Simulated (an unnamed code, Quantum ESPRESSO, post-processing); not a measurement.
Entries from a set of simulations; values are calculated unless marked as measured.

```xyz
16
Lattice="7.500 0.000 0.000 0.000 7.500 0.000 0.000 0.000 34.500" Properties=species:S:1:pos:R:3 subject="Ballistic transmission: Ir chain with a S atom on top of one atom" method="plane-wave DFT, PBE, GBRV ultrasoft pseudopotentials (and 3 further levels or steps)" program="Quantum ESPRESSO 7.5, the unnamed code and post-processing" settings_of_one_run="cutoff 34 Ry, smearing, Marzari-Vanderbilt smearing, smearing width 0.01 Ry, SCF threshold 1.00e-7 Ry, gbrv-pbe-1.5 potentials, 1×1×3 k-mesh, mpi ranks 4, pools 1, omp threads 1" notes="This run has no spin polarisation although its electron count is odd. The program’s warnings: large negative density. pwcond’s lead, cut out of the junction cell, has fewer channels than the unnamed code’s near -1 eV, so its T is in doubt there. The geometry is as built, not relaxed, and the leads are short. The chain ran without spin polarisation; chains of d metals can be magnetic. Spin-orbit coupling is left out; depending on the atoms that carry the levels of interest, it can split and shift them by tenths of an eV to an eV or more." conductance_from_t_at_the_fermi_level_a_cell="3.74 G₀" lead_channels_per_spin="6.00" the_same_conductance_by_dft="3.47 G₀"
Ir    3.750    3.750    0.000
Ir    3.750    3.750    2.300
Ir    3.750    3.750    4.600
Ir    3.750    3.750    6.900
Ir    3.750    3.750    9.200
Ir    3.750    3.750   11.500
Ir    3.750    3.750   13.800
Ir    3.750    3.750   16.100
S     5.766    3.750   16.100
Ir    3.750    3.750   18.400
Ir    3.750    3.750   20.700
Ir    3.750    3.750   23.000
Ir    3.750    3.750   25.300
Ir    3.750    3.750   27.600
Ir    3.750    3.750   29.900
Ir    3.750    3.750   32.200
```

Measured cost of this study's runs, whether or not they are used above (PBE, Ir15S, 16 atoms), on shared hosts:

| program | run | k-mesh | cutoff | hardware | wall time |
| --- | --- | --- | --- | --- | --- |
| unnamed code | SCF and transmission | 1×1×4 | 420 eV | 4 threads of Arm Neoverse V2 | 1.7 min |

Each time is that of one step. Some steps read the files of earlier runs, which need not all be listed here.

[Logs are printed without paths, hosts, clocks, repeated set-up lines and the standing remarks that a program may print on its own settings, such as how far it seeks lower states.]

[Hosts, paths, dates, database ids (printed as entryN), source tags and the programs' standing remarks are cut or masked in the printed files.]

[Maps of the electrostatic potential energy from the unnamed code leave out the sawtooth potential of an applied field or a dipole correction, so their vacuum need not be flat; planar profiles and work functions include it.]
